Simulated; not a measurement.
# Stack of 2H-TiI2 under honeycomb AsSb, unshifted in a perpendicular field, part 2 of 3

Aim: how the stack of 2H-TiI2 under honeycomb AsSb, unshifted screens a field along its normal, and what the field does to its bands. A positive field points along +c.

Plane-wave DFT, PBE-D4, built-in PAW (the session's first sound run).

So far. Step 2 (Relaxation): The lattice constant a goes from 3.862 to 3.759 Å.

## 3. Single point, field 0, start network

A sawtooth potential applies the field, turning back in the middle of the vacuum. With the dipole correction the typed value is the field outside the slab. The induced dipole is small, so the SCF threshold is tight.

The cell differs from the one that the last finished run ended in (c 47.968 → 26.526 Å).

input.yaml reads:

```yaml
crystal:
  lattice:
    - [3.7593219616, 0.0, 0.0]
    - [-1.8796609808, 3.2556683197, 0.0]
    - [0.0, 0.0, 26.5262004306]
  atoms:
    - { symbol: I, position: [0.3333333333, 0.6666666667, 0.3392871898] }
    - { symbol: Ti, position: [0.0, 0.0, 0.4069447228] }
    - { symbol: I, position: [0.3333333333, 0.6666666667, 0.4744707022] }
    - { symbol: Sb, position: [0.6666666667, 0.3333333333, 0.6026938195] }
    - { symbol: As, position: [0.3333333333, 0.6666666667, 0.6607128102] }
kpoints:
  mp_grid: { grid: [12, 12, 1] }
  band_path:
    path: [[0, 0, 0], [0.5, 0, 0], [0.33333333, 0.33333333, 0], [0, 0, 0]]
    npoints: 16
hamiltonian:
  xc: pbe
  dispersion: d4
scf:
  occupations: { method: fermi_dirac, width: 0.05 }
  convergence: { dr2_threshold: 1.0e-10 }
efield:
  axis: 3
  dipole_correction: true
  ramp_position: 0.97
  ramp_width: 0.06
  amplitude: 0
output:
  dos: { projected: true, e_range: [-6, 5] }
  bader: true
  write_potential: true
  write_density: true
  volumetric_format: npy
  elf: true
```

On the command line:

```sh
> dft run input.yaml --threads 4 --pin off --max-ram 6144MiB --backend cpu --events-out ev --progress --plain --runs-dir out
```

Numbers of over 12 decimals in the logs are rounded to 6 here.

The program printed:

```text
[...]
Crystal: 5 atoms, lattice volume = 324.657 Å³
Basis set: ecut = 420 eV, 6389 PW (Γ)
Bands: 46, of which v1, the nominal top of the filled ones, is band 38 counted from 1 (37 counted from 0)
Symmetry: 6 space group operations
[...]
k-points: 19 of 144 (time reversal used)
[...]
SCF iter   1: F=—  HF=-28869.592477 eV  |F-HF|=—  |Δ(HF+E_count)|=         —  Δρ=2.10e-3  dr2=8.74e-2  ethr=1.77e-3  p=-0.066 e·Å  D=-3.66e-2 V/Å  ΔV_dip=0.97 eV  dr2_dipole=2.43e-2  V_vac-E_F(+/−)=4.50/3.53 eV  ⟨swp⟩=12.3  Hψ=4408  notcnv=0
efield: sawtooth ramp at fractional position 0.9700 (set: `efield.ramp_position`, or a place that a band, a saddle search or an elastic batch's reference lends), width 0.0600; the density the first Hamiltonian is built on has a dipole p = -0.066 e·Å; the dipole correction subtracts the counter field D = -3.66e-2 V/Å, which shifts the + side's vacuum level by +0.97 eV against the − side's; the planar-averaged density in the ramp window peaks in size at 9.4e-6 e/Å³
[...]
SCF iter   2: F=—  HF=-28869.588668 eV  |F-HF|=—  |Δ(HF+E_count)|=   3.81e-3  Δρ=2.17e-3  dr2=5.72e-2  ethr=1.15e-4  p=-0.015 e·Å  D=-8.51e-3 V/Å  ΔV_dip=0.23 eV  dr2_dipole=1.68e-2  V_vac-E_F(+/−)=3.89/3.67 eV  ⟨swp⟩=3.7  Hψ=1451  notcnv=0
[...]
SCF iter  12: F=-28869.583095 eV  HF=-28869.583095 eV  |F-HF|=1.82e-11  |Δ(HF+E_count)|=  2.47e-10  Δρ=6.50e-8  dr2=2.79e-11  ethr=1.00e-12  p=-0.033 e·Å  D=-1.83e-2 V/Å  ΔV_dip=0.49 eV  dr2_dipole=4.70e-12  V_vac-E_F(+/−)=4.02/3.53 eV  ⟨swp⟩=4.8  Hψ=2412  notcnv=0
SCF 1 converged in 12 iterations: F = -28869.583095 eV  dr2 = 2.79e-11
[...]
NSCF: frozen V_eff on 49 k-points
efield: sawtooth ramp at fractional position 0.9700 (kept from the solve that this one continues, or follows in the run), width 0.0600; the density the first Hamiltonian is built on has a dipole p = -0.033 e·Å; the dipole correction subtracts the counter field D = -1.83e-2 V/Å, which shifts the + side's vacuum level by +0.49 eV against the − side's; the planar-averaged density in the ramp window peaks in size at 6.8e-6 e/Å³
[...]
SCF converged after 12 iterations
Free energy (F): -28869.583095 eV
[...]
Internal energy: -28869.582034 eV  (E = F + TS)
E sigma→0 (E₀):  -28869.582565 eV
Entropy (-TS):   -0.001061 eV (-0.212 meV/atom)
Fermi energy:    2.327926 eV
Dipole field:    D = -0.018323 V/Å  (p = -0.032875 e·Å, saw-weighted, corrected)
Work function:   Φ+ = 4.0157 eV   Φ− = 3.5296 eV
Levels:          The Fermi level and band energies are counted from a zero that moves with the ramp; work functions are not
[...]
--- Band table (eV; the first three rows and the last of 19) ---
  k-point 0: bands = [... 34 lower, 0.5805, 1.3242, 1.3242, 2.0288, 3.1348, 3.1348, 3.2180, 3.2180, ... 4 higher]
  k-point 1: bands = [... 34 lower, 0.4931, 0.6352, 1.1298, 2.0159, 3.0884, 3.1227, 3.1772, 3.2259, ... 4 higher]
  k-point 2: bands = [... 34 lower, -0.4412, 0.6688, 0.6951, 1.8850, 3.0011, 3.0960, 3.1071, 3.4278, ... 4 higher]
  k-point 18: bands = [... 34 lower, -1.3023, -0.7868, -0.7106, 2.1803, 2.5445, 2.8552, 3.3978, 3.6026, ... 4 higher]
--- Bader charges: 5 sites ---
  site symbol  charge [e]  shift [e]
     0      I     -0.6038     0.0010
     1     Ti      1.2049     0.0020
     2      I     -0.6163     0.0010
     3     Sb      0.3288     0.0001
     4     As     -0.3136     0.0001
  estimated error of the sums over rays = 6.3e-4 e
```

It took 41 s on 4 threads of Intel Xeon Platinum 8175M at 2.50GHz (Skylake/Cascade Lake), shared host; peak memory 1 GiB.

Reading the cycles: dr2 is the Hartree energy of the density residual (eV), the measure of convergence; HF is the Harris–Foulkes estimate of the energy, which meets the free energy F at convergence.

Numbers from this step:

- energy at zero smearing: -28869.5826 eV
- dipole along the normal: -0.03288 e·Å
- gap along the path: 0.3470 eV
- smallest direct gap along the path: 0.3643 eV
- step between the vacuum levels: 0.4860 eV
- ionisation energy, upper face: 4.163 eV
- electron affinity, upper face: 3.816 eV
- ionisation energy, lower face: 3.677 eV
- gap, the smaller of path and mesh: 0.3462 eV

Running mean over a fixed 2.5 Å (it still follows the layers) of the planar mean; the ramp of the sawtooth is left out. Table of electron's electrostatic potential energy less the Fermi level by z:

```csv
z (Å),electron's electrostatic potential energy less the Fermi level (eV)
3.5,3.53
4.0,3.53
4.5,3.53
5.0,3.53
5.5,3.52
6.0,3.48
6.5,3.31
7.0,2.58
7.5,1.11
8.0,-0.385
8.5,-2.02
9.0,-3.48
9.5,-4.83
10.0,-5.50
10.5,-5.67
11.0,-5.69
11.5,-5.59
12.0,-5.04
12.5,-3.80
13.0,-2.38
13.5,-0.951
14.0,-0.241
14.5,-0.574
15.0,-1.94
15.5,-3.83
16.0,-5.34
16.5,-5.74
17.0,-5.00
17.5,-3.20
18.0,-1.09
18.5,0.746
19.0,2.05
19.5,3.25
20.0,3.82
20.5,3.97
21.0,4.00
21.5,4.01
22.0,4.01
22.5,4.02
23.0,4.02
```

The density of states has structure finer than the step of the table below, so its rows give means over 0.2 eV, whole bins alone (the curve runs from -6 to 2.19 eV). Peaks (eV: height): -4.65: 11.8, -3.27: 11.4, 0.78: 17.7, 0.89: 24.7, 1.09: 11.2, 1.22: 11.0, 1.64: 16.7.

Density of states against energy, zero at the Fermi level of the run, which the smearing sets inside the gap; means over each step:

energy (eV), density of states (states/eV a cell) and a bar:
```
     -5.8        4.4 ##########
     -5.6        3.7 ########
     -5.4        3.4 ########
     -5.2        4.8 ###########
     -5.0        2.1 #####
     -4.8        2.4 #####
     -4.6        6.3 ##############
     -4.4        3.1 #######
     -4.2        2.8 ######
     -4.0        4.2 ##########
     -3.8        5.2 ############
     -3.6        5.2 ############
     -3.4        5.9 #############
     -3.2        8.2 ###################
     -3.0        4.2 #########
     -2.8        4.5 ##########
     -2.6        2.7 ######
     -2.4        1.9 ####
     -2.2        1.6 ####
     -2.0        1.6 ####
     -1.8        1.9 ####
     -1.6        2.0 ####
     -1.4        0.4 #
     -1.2        0.3 #
     -1.0        0.5 #
     -0.8        2.6 ######
     -0.6        3.9 #########
     -0.4        2.3 #####
     -0.2        0.4 #
      0.0        0.0 
      0.2        0.3 #
      0.4        2.1 #####
      0.6        7.0 ################
      0.8       13.3 ##############################
      1.0        8.0 ##################
      1.2        7.8 ##################
      1.4        3.8 #########
      1.6        7.1 ################
      1.8        1.0 ##
      2.0        2.2 #####
```

Projected DOS per atom over height of the atomic layer and energy from the Fermi level. Layers: I Ti I Sb As from below.

Ten even steps from '0' (0.0 states/eV) to '9' (8.5 states/eV), each cell a mean:
```
00010
03000
04000
09000
02001
00000
01000
03000
00000
00000
00011
00000
00001
00011
20201
20200
10100
10000
10011
10100
10100
10100
```
Columns: height of the atomic layer (Å) from 9 to 17.5 (not evenly spaced); rows upwards: energy from the Fermi level (eV) from -5.96 to 2.14.

The electronic bands at the labelled points (eV, zero at the Fermi level of the run, which the smearing sets inside the gap):

```csv
point,band 35,band 36,band 37,band 38,band 39,band 40,band 41,band 42
Γ,-1.75,-1.00,-1.00,-0.30,0.81,0.81,0.89,0.89
halfway,-3.05,-2.10,-1.72,-0.66,0.37,0.75,0.76,1.02
M,-3.27,-2.90,-2.80,-0.97,0.53,0.89,1.00,1.38
halfway,-3.71,-3.20,-2.86,-0.53,0.73,0.81,1.13,1.26
K,-3.63,-3.11,-3.04,-0.15,0.22,0.53,1.07,1.27
halfway,-3.28,-3.15,-1.71,-0.61,0.58,0.84,0.87,1.30
Γ,-1.75,-1.00,-1.00,-0.30,0.81,0.81,0.89,0.89
```

Electrostatic potential energy in the ca plane at fractional y = 0.667, with atoms of I and As within 0.2 Å of it. With pseudopotentials it is smooth inside the atoms' cores, unlike the true potential.

Ten even steps from '0' (-17 eV) to '9' (6 eV), each cell a mean:
```
99999999999999999998888766678888999987545788
99999999999999999999988655678999999986434689
99999999999999999988888766778888999987545788
99999999999999999864357777775335799988767765
99999999999999998510003788740000489998887411
99999999999999997217820688711772179999986148
99999999999999997129950588603994069999985179
99999999999999998205611688710661179999986137
99999999999999998610004788751001589998887511
99999999999999999875567777776556899988767776
```
Columns run along c (16.0 Å, from fractional 0.07 to 0.67 of the cell; values clipped at the 3rd and 97th percentile), rows up along a (3.8 Å). Atoms in or near the plane, at fractional coordinates: I at (0.34, 0.33), I at (0.47, 0.33), As at (0.66, 0.33).

ELF in the ca plane at fractional y = 0.667, with atoms of I and As within 0.2 Å of it. It is the smooth field of the valence electrons, not physical close to the nuclei.

Values, 6 rows by 16 columns, each cell a mean:
```
0.00 0.00 0.00 0.00 0.00 0.03 0.17 0.28 0.13 0.12 0.26 0.19 0.11 0.56 0.39 0.34
0.00 0.00 0.00 0.00 0.01 0.09 0.34 0.45 0.19 0.14 0.42 0.37 0.12 0.51 0.41 0.44
0.00 0.00 0.00 0.00 0.06 0.47 0.72 0.61 0.47 0.34 0.62 0.67 0.29 0.23 0.46 0.60
0.00 0.00 0.00 0.00 0.12 0.65 0.63 0.32 0.48 0.38 0.39 0.50 0.46 0.06 0.35 0.36
0.00 0.00 0.00 0.00 0.11 0.62 0.67 0.38 0.50 0.39 0.44 0.55 0.43 0.08 0.37 0.43
0.00 0.00 0.00 0.00 0.03 0.35 0.69 0.66 0.40 0.28 0.66 0.67 0.21 0.33 0.48 0.61
```
Columns run along c (16.0 Å, from fractional 0.07 to 0.67 of the cell), rows up along a (3.8 Å). Atoms in or near the plane, at fractional coordinates: I at (0.34, 0.33), I at (0.47, 0.33), As at (0.66, 0.33).

Valence density in the ca plane at fractional y = 0.667, with atoms of I and As within 0.2 Å of it. It is the smooth field of the valence electrons, not physical close to the nuclei.

Ten steps, logarithmic in the rise over the least value, from '0' (0 e/Å³) to '9' (26 e/Å³), each cell a mean:
```
00000000000000000000110011101100000001111110
00000000000000000000000011100000000001111110
00000000000000000001111111111110000001111111
00000000000000000112221100112221100000111111
00000000000000000234532110123443210000011234
00000000000000001257863111125785310000011368
00000000000000001368873111136886310000001379
00000000000000001247752111125775210000011368
00000000000000000123432110123443210000011223
00000000000000000012211111111221100000111111
```
Columns run along c (16.0 Å, from fractional 0.07 to 0.67 of the cell), rows up along a (3.8 Å). Atoms in or near the plane, at fractional coordinates: I at (0.34, 0.33), I at (0.47, 0.33), As at (0.66, 0.33).

The gap is 0.35 eV, with the valence edge 4.16 eV and the conduction edge 3.82 eV under the upper vacuum level. Spin-orbit coupling, left out in this run, matters for the bands of elements this heavy.

## 4. Single point, field 0.1 V/Å

input.yaml: that of step 3 with these lines changed.

```diff
@@ -25,8 +25,6 @@
   dipole_correction: true
-  ramp_position: 0.97
-  ramp_width: 0.06
-  amplitude: 0
+  ramp_position: 0.9582
+  ramp_width: 0.0762
+  amplitude: 0.1
 output:
-  dos: { projected: true, e_range: [-6, 5] }
-  bader: true
   write_potential: true
@@ -34,2 +32 @@
   volumetric_format: npy
-  elf: true
```

The program printed:

```text
[...]
Crystal: 5 atoms, lattice volume = 324.657 Å³
Basis set: ecut = 420 eV, 6389 PW (Γ)
Bands: 46, of which v1, the nominal top of the filled ones, is band 38 counted from 1 (37 counted from 0)
Symmetry: 6 space group operations
[...]
k-points: 19 of 144 (time reversal used)
[...]
k-point 0: bands = [... 34 lower, 0.6236, 1.3714, 1.3714, 2.0123, 3.1151, 3.1151, 3.1973, 3.1973, ... 4 higher]
  k-point 1: bands = [... 34 lower, 0.5445, 0.6740, 1.1769, 1.9982, 3.0668, 3.1052, 3.1577, 3.2051, ... 4 higher]
  k-point 2: bands = [... 34 lower, -0.4650, 0.7119, 0.7421, 1.8660, 2.9822, 3.0829, 3.0872, 3.4076, ... 4 higher]
  k-point 18: bands = [... 34 lower, -1.2950, -0.7689, -0.6674, 2.1606, 2.5915, 2.8355, 3.3789, 3.5856, ... 4 higher]
[key lines of the parts left out:]
SCF converged after 15 iterations
Free energy (F): -28869.583288 eV
Fermi energy:    2.339912 eV
Dipole field:    D = 0.020437 V/Å  (p = 0.036668 e·Å, saw-weighted, corrected)
```

It took 28 s on 4 threads; peak memory 0.92 GiB.

The dipole is 0.0367 e·Å, 0.0695 e·Å from its value without field, and the gap 0.409 eV.

## 5. Single point, field -0.1 V/Å

input.yaml: that of step 4 with these lines changed.

```diff
@@ -27,3 +27,3 @@
   ramp_width: 0.0762
-  amplitude: 0.1
+  amplitude: -0.1
 output:
```

The program printed:

```text
[...]
Crystal: 5 atoms, lattice volume = 324.657 Å³
Basis set: ecut = 420 eV, 6389 PW (Γ)
Bands: 46, of which v1, the nominal top of the filled ones, is band 38 counted from 1 (37 counted from 0)
Symmetry: 6 space group operations
[...]
k-points: 19 of 144 (time reversal used)
[...]
k-point 0: bands = [... 34 lower, 0.5418, 1.2829, 1.2829, 2.0455, 3.1541, 3.1541, 3.2384, 3.2384, ... 4 higher]
  k-point 1: bands = [... 34 lower, 0.4474, 0.6011, 1.0885, 2.0337, 3.1081, 3.1410, 3.1960, 3.2467, ... 4 higher]
  k-point 2: bands = [... 34 lower, -0.4168, 0.6305, 0.6539, 1.9039, 3.0164, 3.1101, 3.1264, 3.4315, ... 4 higher]
  k-point 18: bands = [... 34 lower, -1.3115, -0.7967, -0.7485, 2.1994, 2.5028, 2.8745, 3.4164, 3.6190, ... 4 higher]
[key lines of the parts left out:]
SCF converged after 15 iterations
Free energy (F): -28869.589879 eV
Fermi energy:    2.317402 eV
Dipole field:    D = -0.057342 V/Å  (p = -0.102881 e·Å, saw-weighted, corrected)
```

The job ended after 27 s (4 threads; peak memory 0.93 GiB; 1.8 min of CPU time).

The dipole is -0.103 e·Å, -0.0700 e·Å from its value without field, and the gap 0.288 eV.

## 6. Atoms held, field 0.2 V/Å

input.yaml: that of step 5 with these lines changed.

```diff
@@ -27,3 +27,3 @@
   ramp_width: 0.0762
-  amplitude: -0.1
+  amplitude: 0.2
 output:
```

The program printed:

```text
[...]
Crystal: 5 atoms, lattice volume = 324.657 Å³
Basis set: ecut = 420 eV, 6389 PW (Γ)
Bands: 46, of which v1, the nominal top of the filled ones, is band 38 counted from 1 (37 counted from 0)
Symmetry: 6 space group operations
[...]
k-points: 19 of 144 (time reversal used)
[...]
k-point 0: bands = [... 34 lower, 0.6649, 1.4177, 1.4177, 1.9915, 3.0904, 3.0904, 3.1722, 3.1722, ... 4 higher]
  k-point 1: bands = [... 34 lower, 0.5948, 0.7110, 1.2233, 1.9762, 3.0392, 3.0837, 3.1332, 3.1799, ... 4 higher]
  k-point 2: bands = [... 34 lower, -0.4923, 0.7534, 0.7883, 1.8425, 2.9559, 3.0626, 3.0658, 3.3827, ... 4 higher]
  k-point 18: bands = [... 34 lower, -1.2955, -0.7481, -0.6254, 2.1362, 2.6372, 2.8110, 3.3552, 3.5636, ... 4 higher]
[key lines of the parts left out:]
SCF converged after 14 iterations
Free energy (F): -28869.590421 eV
Fermi energy:    2.347552 eV
Dipole field:    D = 0.059061 V/Å  (p = 0.105965 e·Å, saw-weighted, corrected)
```

Elapsed: 25 s, on 4 threads; peak memory 0.93 GiB.

The dipole is 0.106 e·Å, 0.139 e·Å from its value without field, and the gap 0.472 eV.

## 7. Atoms held, field -0.2 V/Å

input.yaml: that of step 6 with these lines changed.

```diff
@@ -27,3 +27,3 @@
   ramp_width: 0.0762
-  amplitude: 0.2
+  amplitude: -0.2
 output:
```

The program printed:

```text
[...]
Crystal: 5 atoms, lattice volume = 324.657 Å³
Basis set: ecut = 420 eV, 6389 PW (Γ)
Bands: 46, of which v1, the nominal top of the filled ones, is band 38 counted from 1 (37 counted from 0)
Symmetry: 6 space group operations
[...]
k-points: 19 of 144 (time reversal used)
[...]
k-point 0: bands = [... 34 lower, 0.5026, 1.2428, 1.2428, 2.0563, 3.1666, 3.1666, 3.2524, 3.2524, ... 4 higher]
  k-point 1: bands = [... 34 lower, 0.4027, 0.5667, 1.0486, 2.0455, 3.1197, 3.1541, 3.2080, 3.2612, ... 4 higher]
  k-point 2: bands = [... 34 lower, -0.3981, 0.5920, 0.6140, 1.9164, 3.0220, 3.1195, 3.1391, 3.4012, ... 4 higher]
  k-point 18: bands = [... 34 lower, -1.3268, -0.8052, -0.7858, 2.2117, 2.4618, 2.8872, 3.4286, 3.6287, ... 4 higher]
[key lines of the parts left out:]
SCF converged after 15 iterations
Free energy (F): -28869.603691 eV
Fermi energy:    2.303122 eV
Dipole field:    D = -0.096687 V/Å  (p = -0.173473 e·Å, saw-weighted, corrected)
```

Elapsed: 27 s, on 4 threads; peak memory 0.93 GiB; 1.7 min of CPU time.

The dipole is -0.173 e·Å, -0.141 e·Å from its value without field, and the gap 0.236 eV.

## 8. Atoms held, field 0.35 V/Å

input.yaml: that of step 7 with these lines changed.

```diff
@@ -25,6 +25,8 @@
   dipole_correction: true
-  ramp_position: 0.9582
-  ramp_width: 0.0762
-  amplitude: -0.2
+  ramp_position: 0.9361
+  ramp_width: 0.1203
+  amplitude: 0.35
 output:
+  dos: { projected: true, e_range: [-6, 5] }
+  bader: true
   write_potential: true
@@ -32 +34,2 @@
   volumetric_format: npy
+  elf: true
```

The program printed:

```text
[...]
Crystal: 5 atoms, lattice volume = 324.657 Å³
Basis set: ecut = 420 eV, 6389 PW (Γ)
Bands: 46, of which v1, the nominal top of the filled ones, is band 38 counted from 1 (37 counted from 0)
Symmetry: 6 space group operations
[...]
k-points: 19 of 144 (time reversal used)
[...]
k-point 18: bands = [... 34 lower, -1.3067, -0.7088, -0.5629, 2.0963, 2.7051, 2.7712, 3.3162, 3.5268, ... 4 higher]
--- Bader charges: 5 sites ---
  site symbol  charge [e]  shift [e]
     0      I     -0.6216     0.0010
     1     Ti      1.2032     0.0020
     2      I     -0.6090     0.0010
     3     Sb      0.3119     0.0001
     4     As     -0.2846     0.0001
  estimated error of the sums over rays = 6.8e-4 e
[key lines of the parts left out:]
SCF converged after 13 iterations
Free energy (F): -28869.614103 eV
Fermi energy:    2.351702 eV
Dipole field:    D = 0.116944 V/Å  (p = 0.209818 e·Å, saw-weighted, corrected)
```

It took 46 s on 4 threads; peak memory 1 GiB; 3 min of CPU time.

The dipole is 0.210 e·Å, 0.243 e·Å from its value without field, and the gap 0.565 eV.

(Continued in part 3 of 3.)

[Logs are printed without paths, hosts, clocks, repeated set-up lines and the standing remarks that a program may print on its own settings, such as how far it seeks lower states.]

[Hosts, paths, dates, database ids (printed as entryN), source tags and the programs' standing remarks are cut or masked in the printed files.]

[Maps of the electrostatic potential energy from the program leave out the sawtooth potential of an applied field or a dipole correction, so their vacuum need not be flat; planar profiles and work functions include it.]

[The density of states shown here was stored with 400 of the rows of the run's finer table, so its peaks can read low, often by over a quarter, or be missed, and its means over a window can be off by a tenth or more.]
